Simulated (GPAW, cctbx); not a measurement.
# How far are the atoms of Al3Ti from free atoms?

Aim: compute the bonding part of the density of Al3Ti, find which reflections carry it, and see how it biases an ordinary refinement.

The start was typed in with rough parameters and relaxed. All numbers below are calculated.

## Step 1: Find the equilibrium geometry

The density hangs on the geometry, so cell and atoms are relaxed first, with the symmetry held. The cutoff is set higher than for the density because stress converges slowly with plane waves.

Settings: GPAW 26.7.0, PBE, 570 eV, 7×7×7 k-points, Fermi–Dirac width 0.1 eV, BFGS to 0.03 eV/Å.

```text
cell
1.0
     3.850000000    0.000000000    0.000000000
     0.000000000    3.850000000    0.000000000
    -1.925000000   -1.925000000    4.310000000
Ti Al
1 3
Direct
0.000000000 0.000000000 0.000000000
0.500000000 0.500000000 0.000000000
0.250000000 0.750000000 0.500000000
0.750000000 0.250000000 0.500000000
```

```console
$ OMP_NUM_THREADS=1 mpirun -n 4 gpaw python run.py > gpaw.log
```

```text
BFGS:    0      -19.486174        0.013777
cell  3.8500 3.8500 5.0978  112.19 112.19 90.00
volume 63.885 A^3, largest force 0.000 eV/A, largest stress 0.14 GPa
```

The starting cell already met the threshold. After 0 steps the volume has changed by 0.0 % and the energy by 0.000 eV; the largest stress left is 0.14 GPa. It took 15 s on 4 cores of Arm Neoverse V1 (shared host), peak memory 0.81 GiB.

Relaxed structure: I4/mmm (no. 139), a = 3.8500 Å, b = 3.8500 Å, c = 8.6200 Å, α = 90.00°, β = 90.00°, γ = 90.00°.

| atom | mult. | x | y | z |
| --- | --- | --- | --- | --- |
| Ti1 | 2 | 0 | 0 | 0 |
| Al1 | 2 | 1/2 | 1/2 | 0 |
| Al2 | 4 | 0 | 1/2 | 1/4 |

## Step 2: Density and charge transfer

X-rays see the whole electron density, so the PAW density is rebuilt with its core regions. Subtracting spherical free atoms from the same code cancels the cores and leaves the deformation density Δρ, the part due to bonding.

Settings: PBE, 450 eV, 7×7×7 k-points, Fermi–Dirac width 0.1 eV; primitive cell of 4 atoms.

```console
$ OMP_NUM_THREADS=1 mpirun -n 4 gpaw python run.py > gpaw.log
```

```text
|iter:   1|       0s |  -19.552083 | +0.06 |       |
|iter:   2|       0s |  -19.527174 | -2.17 | -1.12 |
|iter:   3|       1s |  -19.427896 | -1.88 | -1.15 |
...
|iter:   8|       3s |  -19.433258c| -6.16 | -3.68 |
|iter:   9|       4s |  -19.433258c| -7.06 | -4.08c|
|iter:  10|       4s |  -19.433258c| -8.00c| -5.08c|
```

```text
gpts.py:43: UserWarning: Initial realspace grid (20,20,25) inconsistent with symmetries.
gpts.py:43: UserWarning: Initial realspace grid (20,20,25) inconsistent with symmetries.
gpts.py:43: UserWarning: Initial realspace grid (20,20,25) inconsistent with symmetries.
gpts.py:43: UserWarning: Initial realspace grid (20,20,25) inconsistent with symmetries.
gpts.py:70: UserWarning: Using symmetrized grid: (25,25,25).
gpts.py:70: UserWarning: Using symmetrized grid: (25,25,25).
gpts.py:70: UserWarning: Using symmetrized grid: (25,25,25).
gpts.py:70: UserWarning: Using symmetrized grid: (25,25,25).
grid (50, 50, 50)  electrons 61.000  moved by bonding 0.645 e
deformation density beyond 0.5 A of the nuclei: max 0.131, min -0.156 e/A^3
atom        x       y       z   Voronoi charge  moment
Ti1    0.0000  0.0000  0.0000     -0.038       0.00
Al2    0.5000  0.5000  0.0000      0.029       0.00
Al3    0.2500  0.7500  0.5000      0.004       0.00
Al4    0.7500  0.2500  0.5000      0.004       0.00
mean inner potential of superposed free atoms 19.416 V
total magnetic moment 0.000 muB
```

Deformation density in a plane through the shortest contact of the Ti atom at the origin, in 0.01 e/Å³ (clipped at ±99); x from -1.6 to 4.3 Å, y from 2.4 down to -2.4 Å:

```text
  0   1  -2  -4   .  -4  -2   1   0  -2 -17   . -14  -2   1   1
 -1   1   1  -2  -3  -2   0   1   0  -4  -4   5  -5  -4   0   1
  1   2   2   1   1   1   2   2   1  -1   0   1   0  -1   1   2
  2   1   0   0   1   0   0   1   2   1   1   1   1   1   2   1
  2   0  -3  -4   4  -3  -4   0   2   1  -1  -3  -1   1   1  -1
  1   0  -3 -13   . -14  -4   0   1  -2  -4   .  -4  -1   1   0
  1   1   3   .   .   .   4   1   1  -3   .   .   .  -2   1   2
  1   0  -3 -13   . -14  -4   0   1  -2  -4   .  -4  -1   1   0
  2   0  -3  -4   4  -3  -4   0   2   1  -1  -3  -1   1   1  -1
  2   1   0   0   1   0   0   1   2   1   1   1   1   1   2   1
  1   2   2   1   1   1   2   2   1  -1   0   1   0  -1   1   2
 -1   1   1  -2  -3  -2   0   1   0  -4  -4   5  -5  -4   0   1
  0   1  -2  -4   .  -4  -2   1   0  -2 -17   . -14  -2   1   1
```

Atoms in or within 0.15 Å of the plane: Ti (0.0, 0.0), Al (2.7, 0.0) Å. Dots mark points within about 0.45 Å of a nucleus; large values next to them are atomic features.

Ti gains most (-0.04 e) and Al loses most (+0.01 e), in averages over each element's sites, which isn't the order of electronegativity: valence and coordination count too, and Voronoi cells cut space at the midplane whatever the atoms' sizes. Along the shortest contact from the Ti atom at the map's origin, Ti–Al at 2.72 Å, Δρ is +0.02 e/Å³ at the midpoint; the highest value on the line, +0.14, lies at the edge of the range, 0.5 Å from Ti, and is an atomic rather than a bond feature: little piles up between the atoms, as is usual in a metallic crystal, which this run finds. At the midpoints of other shortest contacts it is +0.02 (Al–Al, 2.72 Å) e/Å³. Point values carry grid noise of about 0.01 e/Å³. The run needed 10 iterations, 10 s.

## Step 3: Structure factors

The Fourier components of Δρ, added to those of the free atoms, give the static X-ray structure factors; the Mott–Bethe relation turns them into the Fourier components V of the potential that fast electrons feel.

```text
static structure factors of the conventional cell: F in electrons, V (Mott-Bethe) in volts
   h  k  l      d  |F| table  |F| free   |F| DFT   change   |V| free  |V| DFT  change %
   0  0  2  4.3100    15.982    15.971    16.164    0.193     1.352    1.224     -9.5
   1  0  1  3.5153    15.348    15.273    15.452    0.179     1.209    1.130     -6.6
   1  1  0  2.7224    14.249    14.123    14.035   -0.088     1.031    1.054      2.3
   1  0  3  2.3027    13.250    13.142    12.889   -0.253     0.924    0.972      5.2
   1  1  2  2.3017    84.464    84.365    83.762   -0.603     7.152    7.267      1.6
   0  0  4  2.1550    82.361    82.245    81.543   -0.702     6.623    6.740      1.8
   2  0  0  1.9250    78.644    78.512    77.882   -0.630     5.781    5.865      1.4
   2  0  2  1.7577    11.124    11.108    11.120    0.012     0.764    0.763     -0.2
   1  1  4  1.6897    10.775    10.773    10.860    0.087     0.740    0.731     -1.2
   2  1  1  1.6884    10.768    10.767    10.886    0.119     0.740    0.728     -1.6
   1  0  5  1.5735    10.134    10.157    10.141   -0.016     0.697    0.698      0.2
   2  1  3  1.4769     9.566     9.608     9.613    0.005     0.657    0.656     -0.1
   0  0  6  1.4367     9.322     9.372     9.312   -0.060     0.639    0.643      0.7
   2  0  4  1.4356    67.992    67.860    67.947    0.087     4.003    3.996     -0.2
```

The largest X-ray change is -0.70 e on 004, 0.9 % of |F|. For electrons V goes as (Z − F)/g², so a change of F counts against Z − F, which is small at low angle and wherever the atoms' terms cancel: |V| of 002 moves by -9.5 % (1.35 to 1.22 V) against +1.2 % in |F|. The tabulated Hartree–Fock atoms differ from the free DFT atoms by up to 0.13 e, so the choice of reference atom matters too.

## Step 4: Which functional?

The same geometry is run with other functionals, to see whether the bonding signal is larger than the spread between approximations. Free atoms are LDA for LDA and PBE otherwise. Any other changed setting is in the row's label.

| run | ΔF 004 (e) | ΔF 200 (e) | ΔF 112 (e) | q(Ti) (e) | moved (e) | time |
| --- | --- | --- | --- | --- | --- | --- |
| PBE | -0.702 | -0.630 | -0.603 | -0.038 | 0.645 | 10 s |
| LDA | -0.674 | -0.625 | -0.567 | -0.045 | 0.625 | 9.5 s |
| RPBE | -0.728 | -0.634 | -0.637 | -0.035 | 0.677 | 10 s |
| PBE 300 eV | -0.712 | -0.638 | -0.614 | -0.034 | 0.649 | 8.2 s |
| PBE 650 eV | -0.704 | -0.630 | -0.606 | -0.038 | 0.647 | 16 s |
| PBE 3×3×3 | -0.713 | -0.645 | -0.593 | -0.044 | 0.651 | 6.1 s |
| PBE 150 eV (unsound) | -0.975 | -0.920 | -0.858 | +0.042 | 0.813 | 5.2 s |

At the base's settings ΔF(004) spans -0.728 to -0.674 e, a spread of 8 % of the PBE value; over the three listed reflections the spread is at most 12 %, so sign and size hold across the functionals. The run marked unsound (cutoff far too low) misses ΔF(004) by 0.273 e. Times are from shared hosts.

## Step 5: What a spherical-atom refinement makes of it

Routine crystallography fits spherical atoms. To see the bias, intensities are simulated from tabulated atoms plus the DFT change ΔF, so that bonding alone can misfit (2168 reflections of the full sphere, merged to the counts below, to 0.5 Å, 1 % proportional noise plus counting noise, assumed isotropic U as listed, Δρ smeared by the mean U) and refined with cctbx over different ranges.

```csv
range,data,R1,GooF,U Ti1 (true 0.0047),U Al1 (true 0.0055),U Al2 (true 0.0055),largest shift (Å),"Δρ max, min (e/Å³)"
all data,192,0.0049,1.27,0.0047,0.0054,0.0055,0.0000,"0.16, -0.12"
"low resolution, d > 0.84",49,0.0049,1.60,0.0047,0.0053,0.0053,0.0000,"0.05, -0.11"
"high order, d < 0.75",128,0.0048,1.06,0.0047,0.0055,0.0055,0.0000,"0.12, -0.11"
"occupancies free, d > 0.7",79,0.0049,1.52,0.0047,0.0054,0.0053,0.0000,"0.08, -0.11"
```

With all data GooF is 1.27, diluted by the many high-angle data; the misfit shows at low resolution; the top residual peak lies 0.55 Å from Ti and 2.17 Å from Al. No U is off by more than 3 s.u. at low resolution. Symmetry fixes every coordinate, so the shifts are zero by construction. With Ti1 held at 1 and the scale free, the other occupancies refine to Al1 1.001(0.002) and Al2 0.999(0.002), within three s.u. of full.

## Step 6: Answer

Bonding moves 0.65 e in the primitive cell of Al3Ti and changes the structure factors of the conventional cell in the table above by at most 0.70 e (004, 0.9 %), and among reflections above 2 % of the strongest by up to 1.9 % (103). The shortest bond, Ti–Al, has Δρ = +0.02 e/Å³ at its midpoint, with no localised bond charge. At the base's settings ΔF(004) spans -0.728 to -0.674 e, a spread of 8 % of the PBE value; over the three listed reflections the spread is at most 12 %, so sign and size hold across the functionals. With all data GooF is 1.27, diluted by the many high-angle data. Limits: static density, frozen cores, no spin–orbit coupling.

[Outputs are excerpts: Python notices, other lines and further rows are left out; steps that failed or that the build refused (PBEsol, TPSS) are not shown.]

[Logs are printed without paths, hosts, clocks, repeated set-up lines and the standing remarks that a program may print on its own settings, such as how far it seeks lower states.]
